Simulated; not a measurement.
# NH3 on Pd(100), bridge start, 2x2 cell: work function, bands and core levels, part 2 of 4

Wanted: core-level shifts and unfolded surface bands for NH3 on Pd(100), bridge start, 2x2 cell. Spin–orbit coupling is left out of the bands throughout.

DFT, PBE, plane-wave PAW, scalar-relativistic; PAW set soft_1.

So far, work function, upper face (eV): step 2 (the clean face) 5.08.

## Step 3: Relaxing the atoms

System of this step: H3Pd20N. The cell holds 24 atoms: 3 H, 1 N and 20 Pd. Its edges and angles: a = 5.572 Å, b = 5.572 Å, c = 24.910 Å, α = 90.0°, β = 90.0°, γ = 90.0°. It derives from Pd. How the cell was made: adsorbate; added: NH3; site: bridge; coverage 0.25 monolayer; cell: 2x2; on one face. Regions: ad, 4 atoms (3 H and 1 N); L1, 4 atoms (4 Pd); L2, 4 atoms (4 Pd); L3, 4 atoms (4 Pd); rest, 8 atoms (8 Pd). Vacuum lies along c.

Levels and vacuum steps follow bond lengths, so the atoms are relaxed first. 12 atoms are held to stand for the bulk. A dipole correction cancels the field between unlike faces.

Input file input.yaml:

```yaml
crystal:
  lattice:
    - [5.5720014357, 0.0, 0.0]
    - [0.0, 5.5720014357, 0.0]
    - [0.0, 0.0, 24.91]
  atoms:
    - { symbol: H, position: [0.421653045, 0.0, 0.698916098] }
    - { symbol: H, position: [0.166267543, 0.145369668, 0.698916098] }
    - { symbol: H, position: [0.166397859, 0.854630332, 0.698916098] }
    - { symbol: "N", position: [0.250768901, 0.0, 0.68366118] }
    - { symbol: Pd, position: [0.0, 0.0, 0.617422722] }
    - { symbol: Pd, position: [0.5, 0.0, 0.617422722] }
    - { symbol: Pd, position: [0.0, 0.5, 0.617422722] }
    - { symbol: Pd, position: [0.5, 0.5, 0.617422722] }
    - { symbol: Pd, position: [0.25, 0.25, 0.538338017] }
    - { symbol: Pd, position: [0.75, 0.25, 0.538338017] }
    - { symbol: Pd, position: [0.25, 0.75, 0.538338017] }
    - { symbol: Pd, position: [0.75, 0.75, 0.538338017] }
    - { symbol: Pd, position: [0.0, 0.0, 0.459253312] }
    - { symbol: Pd, position: [0.5, 0.0, 0.459253312] }
    - { symbol: Pd, position: [0.0, 0.5, 0.459253312] }
    - { symbol: Pd, position: [0.5, 0.5, 0.459253312] }
    - { symbol: Pd, position: [0.25, 0.25, 0.380168607] }
    - { symbol: Pd, position: [0.75, 0.25, 0.380168607] }
    - { symbol: Pd, position: [0.25, 0.75, 0.380168607] }
    - { symbol: Pd, position: [0.75, 0.75, 0.380168607] }
    - { symbol: Pd, position: [0.0, 0.0, 0.301083902] }
    - { symbol: Pd, position: [0.5, 0.0, 0.301083902] }
    - { symbol: Pd, position: [0.0, 0.5, 0.301083902] }
    - { symbol: Pd, position: [0.5, 0.5, 0.301083902] }
kpoints:
  mp_grid: { grid: [6, 6, 1] }
scf:
  occupations: { method: fermi_dirac, width: 0.05 }
  n_extra_bands: 18
hamiltonian:
  xc: pbe
  pseudopotentials: { kind: paw, paw: { folder: soft_1 } }
output:
  forces: true
  write_potential: true
  volumetric_format: []
efield:
  axis: 3
  dipole_correction: true
relax:
  f_tol: 0.03
  max_steps: 45
  constraints: [{ sites: [12, 13, 14, 15, 16, 17, 18, 19, 20, 21, 22, 23] }]
```

On the command line:

```
dft run input.yaml --threads 8 --pin off --max-ram 40960MiB --backend cuda --events-out ev --progress --plain --runs-dir out
```

Numbers of over 12 decimals in the logs are rounded to 6 here.

Log:

```text
[...]
concurrent solve slots: 7 of 8 are kept, ahead of what memory takes: no pass of the eigensolver takes more rounds on 7
[...]
Crystal: 24 atoms, lattice volume = 773.386 Å³
Basis set: ecut = 420 eV, 15135 PW (Γ), exchange–correlation on 80×80×360 points (8 copies of the dense FFT grid, shifted against one another)
Bands: 202, of which v1, the nominal top of the filled ones, is band 184 counted from 1 (183 counted from 0)
Symmetry: 1 space group operations
[...]
k-points: 20 of 36 (time reversal used)
[...]
SCF iter   1: F=—  HF=-139906.373035 eV  |F-HF|=—  |Δ(HF+E_count)|=         —  Δρ=1.06e-1  dr2=1.21e2  ethr=3.10e-3  p=0.000 e·Å  D=6.50e-7 V/Å  ΔV_dip=-0.00 eV  dr2_dipole=2.18e-2  V_vac-E_F(+/−)=2.65/2.65 eV  ⟨swp⟩=6.2  Hψ=14425  notcnv=0
[...]
SCF iter   2: F=—  HF=-139910.038977 eV  |F-HF|=—  |Δ(HF+E_count)|=    3.67e0  Δρ=1.16e-1  dr2=9.71e1  ethr=3.10e-3  p=0.324 e·Å  D=7.57e-2 V/Å  ΔV_dip=-1.89 eV  dr2_dipole=8.73e-2  V_vac-E_F(+/−)=2.74/4.62 eV  ⟨swp⟩=3.6  Hψ=11298  notcnv=0  defer=52
[...]
SCF iter  12: F=-139884.898410 eV  HF=-139884.898415 eV  |F-HF|=4.53e-6  |Δ(HF+E_count)|=   1.49e-6  Δρ=1.83e-5  dr2=7.50e-6  ethr=6.11e-9  p=0.372 e·Å  D=8.70e-2 V/Å  ΔV_dip=-2.17 eV  dr2_dipole=4.57e-8  V_vac-E_F(+/−)=2.94/5.11 eV  ⟨swp⟩=11.0  Hψ=39308  notcnv=0
SCF 1 converged in 12 iterations: F = -139884.898410 eV  dr2 = 7.50e-6
[...]
relax step   1: F+E_penalty+E_count = -139884.89841020 eV  Δ(F+E_penalty+E_count) = +0.000e0 eV  max|allowed force component| = 1.287e0 eV/Å  Δτ_max = 0.0000 Å  (12 SCF iters, dr2 threshold 2.25e-5 eV, accepted)
[...]
SCF 2 converged in 7 iterations: F = -139885.133209 eV  dr2 = 4.26e-5
[...]
relax step   3: F+E_penalty+E_count = -139885.26957912 eV  Δ(F+E_penalty+E_count) = -1.364e-1 eV  max|allowed force component| = 1.781e-1 eV/Å  Δτ_max = 0.2000 Å  (7 SCF iters, dr2 threshold 6.94e-5 eV, accepted)
[...]
SCF 5 converged in 9 iterations: F = -139885.368372 eV  dr2 = 2.16e-6
[...]
relax step   6: F+E_penalty+E_count = -139885.45566545 eV  Δ(F+E_penalty+E_count) = -8.729e-2 eV  max|allowed force component| = 5.887e-1 eV/Å  Δτ_max = 0.1764 Å  (7 SCF iters, dr2 threshold 1.00e-4 eV, accepted)
[...]
relax step   9: F+E_penalty+E_count = -139885.61041995 eV  Δ(F+E_penalty+E_count) = -1.300e-2 eV  max|allowed force component| = 3.278e-2 eV/Å  Δτ_max = 0.2000 Å  (11 SCF iters, accepted)
[...]
relax step  12: F+E_penalty+E_count = -139885.61575519 eV  Δ(F+E_penalty+E_count) = -2.578e-3 eV  max|allowed force component| = 2.456e-2 eV/Å  Δτ_max = 0.0995 Å  (9 SCF iters, accepted)
[...]
SCF 14 converged in 5 iterations: F = -139885.618056 eV  dr2 = 7.31e-6
[...]
relax step  15: F+E_penalty+E_count = -139885.61815758 eV  Δ(F+E_penalty+E_count) = -1.015e-4 eV  max|allowed force component| = 1.069e-2 eV/Å  Δτ_max = 0.0177 Å  (7 SCF iters, accepted)
[...]
SCF converged after 8 iterations
[...]
--- Relaxed structure (16 steps of the walk, 15 accepted, 0 SCFs on fresh bases) ---
  F+E_penalty+E_count = -139885.61817849 eV   max|allowed force component| = 2.745e-2 eV/Å
  atoms:
    - { symbol: H, position: [0.657998, 5.268295246411884e-5, 0.721997] }
    - { symbol: H, position: [0.397899, 0.150169, 0.719496] }
    - { symbol: H, position: [0.397965, 0.849823, 0.719499] }
    - { symbol: N, position: [0.487187, 1.2007382354405834e-5, 0.707144] }
    - { symbol: Pd, position: [0.000241595, -1.9089473835185506e-8, 0.615200] }
    - { symbol: Pd, position: [0.501467, -1.7319213263345418e-6, 0.620476] }
    - { symbol: Pd, position: [0.000298148, 0.500000, 0.617152] }
    - { symbol: Pd, position: [0.500031, 0.500000, 0.615216] }
    - { symbol: Pd, position: [0.250913, 0.249214, 0.538139] }
    - { symbol: Pd, position: [0.749142, 0.249048, 0.538140] }
    - { symbol: Pd, position: [0.250913, 0.750786, 0.538139] }
    - { symbol: Pd, position: [0.749142, 0.750952, 0.538140] }
    - { symbol: Pd, position: [0.0, 0.0, 0.459253] }
    - { symbol: Pd, position: [0.5, 0.0, 0.459253] }
    - { symbol: Pd, position: [0.0, 0.5, 0.459253] }
    - { symbol: Pd, position: [0.5, 0.5, 0.459253] }
    - { symbol: Pd, position: [0.25, 0.25, 0.380169] }
    - { symbol: Pd, position: [0.750000, 0.25, 0.380169] }
    - { symbol: Pd, position: [0.25, 0.750000, 0.380169] }
    - { symbol: Pd, position: [0.750000, 0.750000, 0.380169] }
    - { symbol: Pd, position: [0.0, 0.0, 0.301084] }
    - { symbol: Pd, position: [0.5, 0.0, 0.301084] }
    - { symbol: Pd, position: [0.0, 0.5, 0.301084] }
    - { symbol: Pd, position: [0.5, 0.5, 0.301084] }
```

The job ended after 23 s (1 × NVIDIA GB200 with 8 threads of Arm Neoverse V2, shared host; peak memory 1.6 GiB).

The steps of the relaxation:

| step | energy less that of the first step (eV) | largest force component (eV/Å) |
| --- | --- | --- |
| 1 | 0.0000 | 1.2871 |
| 2 | -0.2348 | 1.0540 |
| 3 | -0.3712 | 0.1781 |
| 4 | -0.4107 | 0.3014 |
| 5 | -0.4700 | 0.5328 |
| 6 | -0.5573 | 0.5887 |
| 7 | -0.6662 | 0.5109 |
| 8 | -0.6990 | 0.0653 |
| 9 | -0.7120 | 0.0328 |
| 10 | -0.7112 | 0.1591 |
| 11 | -0.7148 | 0.0144 |
| 12 | -0.7173 | 0.0246 |
| 13 | -0.7192 | 0.0862 |
| 14 | -0.7196 | 0.0394 |
| 15 | -0.7197 | 0.0107 |
| 16 | -0.7198 | 0.0274 |

Relaxation step 10 was tried and not accepted.

The atoms that moved most (Å):

| atom | dx | dy | dz | length |
| --- | --- | --- | --- | --- |
| N4 | 1.317 | 0.000 | 0.585 | 1.441 |
| H1 | 1.317 | 0.000 | 0.575 | 1.437 |
| H2 | 1.291 | 0.027 | 0.513 | 1.389 |
| H3 | 1.290 | -0.027 | 0.513 | 1.389 |
| Pd6 | 0.008 | 0.000 | 0.076 | 0.077 |
| Pd5 | 0.001 | 0.000 | -0.055 | 0.055 |
| Pd8 | 0.000 | 0.000 | -0.055 | 0.055 |
| Pd12 | -0.005 | 0.005 | -0.005 | 0.009 |

This step gave:

```yaml
free_energy: -139885.6182 eV
energy_at_zero_smearing: -139885.4295 eV
smearing_term_ts: 0.3774 eV
fermi_energy: 5.263 eV
symmetry_operations: 1
work_function_upper_face: 2.651 eV
work_function_lower_face: 5.105 eV
```

The relaxation ends 30 meV an atom lower, with a largest force component of 0.027 eV/Å on the free atoms. Between step 2 and this run (24 atoms) the value for the work function, upper face moves from 5.08 eV to 2.65 eV (-48 %).

## Step 4: Bands by layer

This is the main run. States are solved along the surface zone's path and weighed by where they lie along the normal, since photoemission sees the top layers. The cell holds 4 small cells, so the bands are unfolded.

Input file input.yaml:

```yaml
crystal:
  lattice:
    - [5.5720014357, 0.0, 0.0]
    - [0.0, 5.5720014357, 0.0]
    - [0.0, 0.0, 24.91]
  atoms:
    - { symbol: H, position: [0.6579977279, 5.2683e-05, 0.721997034] }
    - { symbol: H, position: [0.397899353, 0.1501687417, 0.7194957832] }
    - { symbol: H, position: [0.3979653429, 0.8498233483, 0.7194992258] }
    - { symbol: "N", position: [0.4871874458, 1.20074e-05, 0.7071443568] }
    - { symbol: Pd, position: [0.0002415945, -1.91e-08, 0.6151996579] }
    - { symbol: Pd, position: [0.5014669696, -1.7319e-06, 0.6204764429] }
    - { symbol: Pd, position: [0.000298148, 0.4999997555, 0.6171523023] }
    - { symbol: Pd, position: [0.5000305599, 0.4999995971, 0.6152155987] }
    - { symbol: Pd, position: [0.2509132056, 0.2492135525, 0.5381386335] }
    - { symbol: Pd, position: [0.7491420589, 0.2490483685, 0.5381400138] }
    - { symbol: Pd, position: [0.2509132834, 0.7507862976, 0.5381386258] }
    - { symbol: Pd, position: [0.7491418591, 0.7509515978, 0.5381400138] }
    - { symbol: Pd, position: [0.0, 0.0, 0.459253312] }
    - { symbol: Pd, position: [0.5, 0.0, 0.459253312] }
    - { symbol: Pd, position: [0.0, 0.5, 0.459253312] }
    - { symbol: Pd, position: [0.5, 0.5, 0.459253312] }
    - { symbol: Pd, position: [0.25, 0.25, 0.380168607] }
    - { symbol: Pd, position: [0.75, 0.25, 0.380168607] }
    - { symbol: Pd, position: [0.25, 0.75, 0.380168607] }
    - { symbol: Pd, position: [0.75, 0.75, 0.380168607] }
    - { symbol: Pd, position: [0.0, 0.0, 0.301083902] }
    - { symbol: Pd, position: [0.5, 0.0, 0.301083902] }
    - { symbol: Pd, position: [0.0, 0.5, 0.301083902] }
    - { symbol: Pd, position: [0.5, 0.5, 0.301083902] }
kpoints:
  mp_grid: { grid: [8, 8, 1] }
scf:
  occupations: { method: fermi_dirac, width: 0.05 }
  n_extra_bands: 23
hamiltonian:
  xc: pbe
  pseudopotentials: { kind: paw, paw: { folder: soft_1 } }
output:
  forces: true
  write_potential: true
  volumetric_format: []
  dos:
    projected:
      site_lists:
        adsorbate: [0, 1, 2, 3]
        layer_1: [4, 5, 6, 7]
        layer_2: [8, 9, 10, 11]
        layer_3: [12, 13, 14, 15]
        other_layers: [16, 17, 18, 19, 20, 21, 22, 23]
    de: 0.05
    e_range: [-30, 12]
    method: { smearing: { sigma: 0.15, scheme: gaussian } }
  eigenstates:
    kpoints:
      - [0.0, 0.0, 0.0]
      - [-0.07142857, -0.07142857, 0.0]
      - [-0.14285714, -0.14285714, 0.0]
      - [-0.21428571, -0.21428571, 0.0]
      - [-0.28571429, -0.28571429, 0.0]
      - [-0.35714286, -0.35714286, 0.0]
      # [... 24 more points ...]
      - [0.0, -0.2, 0.0]
      - [0.0, -0.1, 0.0]
    e_range: [-8.0, 4.0]
    unfold:
      supercell_matrix: [[2, 0, 0], [0, 2, 0], [0, 0, 1]]
      layers:
        axis: 3
        edges: [0.140506, 0.422119, 0.422219, 0.576576, 0.576676, 0.882573]
efield:
  axis: 3
  dipole_correction: true
```

Log:

```text
[...]
Crystal: 24 atoms, lattice volume = 773.386 Å³
Basis set: ecut = 420 eV, 15135 PW (Γ), exchange–correlation on 80×80×360 points (8 copies of the dense FFT grid, shifted against one another)
Bands: 207, of which v1, the nominal top of the filled ones, is band 184 counted from 1 (183 counted from 0)
Symmetry: 1 space group operations
[...]
k-points: 34 of 64 (time reversal used)
[...]
SCF iter   1: F=—  HF=-139907.063358 eV  |F-HF|=—  |Δ(HF+E_count)|=         —  Δρ=1.06e-1  dr2=1.19e2  ethr=3.10e-3  p=-0.000 e·Å  D=-2.76e-7 V/Å  ΔV_dip=0.00 eV  dr2_dipole=6.07e-2  V_vac-E_F(+/−)=2.64/2.64 eV  ⟨swp⟩=6.2  Hψ=24888  notcnv=0  defer=58
[...]
SCF iter   6: F=—  HF=-139885.608517 eV  |F-HF|=—  |Δ(HF+E_count)|=   1.20e-2  Δρ=1.08e-3  dr2=1.98e-2  ethr=5.70e-5  p=0.426 e·Å  D=9.96e-2 V/Å  ΔV_dip=-2.48 eV  dr2_dipole=8.93e-5  V_vac-E_F(+/−)=2.63/5.12 eV  ⟨swp⟩=2.3  Hψ=9799  notcnv=0  defer=325
[...]
SCF 1 converged in 15 iterations: F = -139885.611872 eV  dr2 = 3.26e-8
[...]
SCF converged after 15 iterations
[...]
```

The job ended after 9 s (1 × NVIDIA GB200 with 8 threads; peak memory 4.7 GiB).

The column dr2 measures how far the density is from self-consistency, as an energy; F and HF (Harris–Foulkes) agree once it is small.

This step gave:

| Property | Result |
| --- | --- |
| free energy | -139885.6119 eV |
| energy at zero smearing | -139885.4273 eV |
| smearing term TS | 0.3692 eV |
| Fermi energy | 5.304 eV |
| share of occupied states in no projected shell | 0.0598 of the occupied states in the window |
| DOS at the Fermi level | 44.59 states/eV/cell |
| work function, upper face | 2.647 eV |
| work function, lower face | 5.095 eV |

A(k,E), total over k along the path and E. Zero: Fermi level.

Ten even steps from '_' (0.0 eV⁻¹) to '@' (10.4 eV⁻¹), each cell a mean:
```
__________..__....__..__..______..__..__..____..______..--::::________
____..__..________..__............____..____....____::++--..__________
______..____..______..____......____..__....____==++**..______________
__________..__..__..____..______....__..________::::__________________
________..______..__..____......____..______..--..____________________
--::________..____..__....________..______..::____________________::--
**##**==::--..::::::--::--==++==--------------........::::--==++####**
####%%%%##==--::----==**##########++++==++##******##++======++**%%####
----==##%%##**--==++++++++++++++++******++--==============--++##====--
----::..--##@@@@##**################++======--------------++**::::----
__..::----..::++****================++********++++++==++**++----....__
________..--::==++**##**++------++**%%@@@@%%##********++++--::..______
----------==**++--::::::------------==--====**####%%##**==--..::::----
....::--==****##@@##==::::......::::::::::::::::::::--++++++++--::....
****++++==++++======++==--::::::--======----::::::::----======++++****
==++++**++--......::----==++++++==--::::::::::......::----==****++++==
----::..________......::::::::::::::....::::::::::::..________..::----
__________________....__..........__....______________________________
______________________..__________..__________________________________
________________________..........____________________________________
______________________________________________________________________
______________________________________________________________________
```
Columns: k along the path (Å⁻¹) from 0 to 3.85; rows upwards: E (eV) from -7.7 to 3.49.

A(k,E), top over k along the path and E. Zero: Fermi level.

Ten even steps from '_' (0.01 eV⁻¹) to '@' (2.31 eV⁻¹), each cell a mean:
```
______..__..__::--..::....______....--__==____________..==..::________
________..______..--..::::::::::::::__--____....____::++::..__________
______..____..__....::::__::::::....--__....____--==++________________
__________..__..__..__::--______::::__::______..--::__________________
________..______..__::__..------..__::______..--..____________________
==--..______..____..__::..__..__..::______..::__________________..--==
==++**==::::..::::..::::--======--::::::::::--..........::::--==**++==
++++**++++----::--==++##@@@@@@@@%%**++++++**********==========++**++++
----==##@@****====****++++++==++**######**++++====++**++++==**##==----
====--::--@@%%%%%%**##%%**##########++==**##========----==##**::--====
....::----::++%%****++====----------++####++**++++++++++##++----::....
______....----++%%##**==::......::--++##****++++==++##**==::::::..____
==========****==::::..::--------------::----==++++++++**====::::----==
....::--++++====++**--::::::::::::::::......::::::::::--==**##==::....
%%##**++--::::::::..++++--::::::--==========--::::::::::::::::++**##%%
............______......==++++++==--::................................
....__________________................______........______________....
..__......................::::::..................................__..
____________________....__......__....________________________________
______________________________________________________________________
______________________________________________________________________
______________________________________________________________________
```
Columns: k along the path (Å⁻¹) from 0 to 3.85; rows upwards: E (eV) from -7.7 to 3.49.

A(k,E), middle over k along the path and E. Zero: Fermi level.

Ten even steps from '0' (0.01 eV⁻¹) to '9' (4.99 eV⁻¹), each cell a mean:
```
00000000000000000000000100011220000
00000000000000000000000000043000000
00000000000000000000000034510000000
00000000000000000000000022000000000
00001000000000000000000300000000000
00000000000000000000001000000000000
77521212222223432222222111122334577
66776322122344443223344445434444666
33355642233444444444323332222235333
22112467545656666542232222222352122
00122012453333333333443333334421100
00000212346654445679987655435311000
22222353321222222233346778752101222
00112458853111111111211112344321100
33344675443211111233121112234433333
55677422124433333433322111344687655
54310000110133333211333333100001345
00000000011001110011000000000000000
00000000000100000110000000000000000
00000000000011111000000000000000000
00000000000000000000000000000000000
00000000000000000000000000000000000
```
Columns: k along the path (Å⁻¹) from 0 to 3.85; rows upwards: E (eV) from -7.7 to 3.49.

(Part 2 of 4 ends here.)

[Logs are printed without paths, hosts, clocks, repeated set-up lines and the standing remarks that a program may print on its own settings, such as how far it seeks lower states.]

[Hosts, paths, dates, database ids (printed as entryN), source tags and the programs' standing remarks are cut or masked in the printed files.]

[Maps of the electrostatic potential energy from the program leave out the sawtooth potential of an applied field or a dipole correction, so their vacuum need not be flat; work functions include it.]
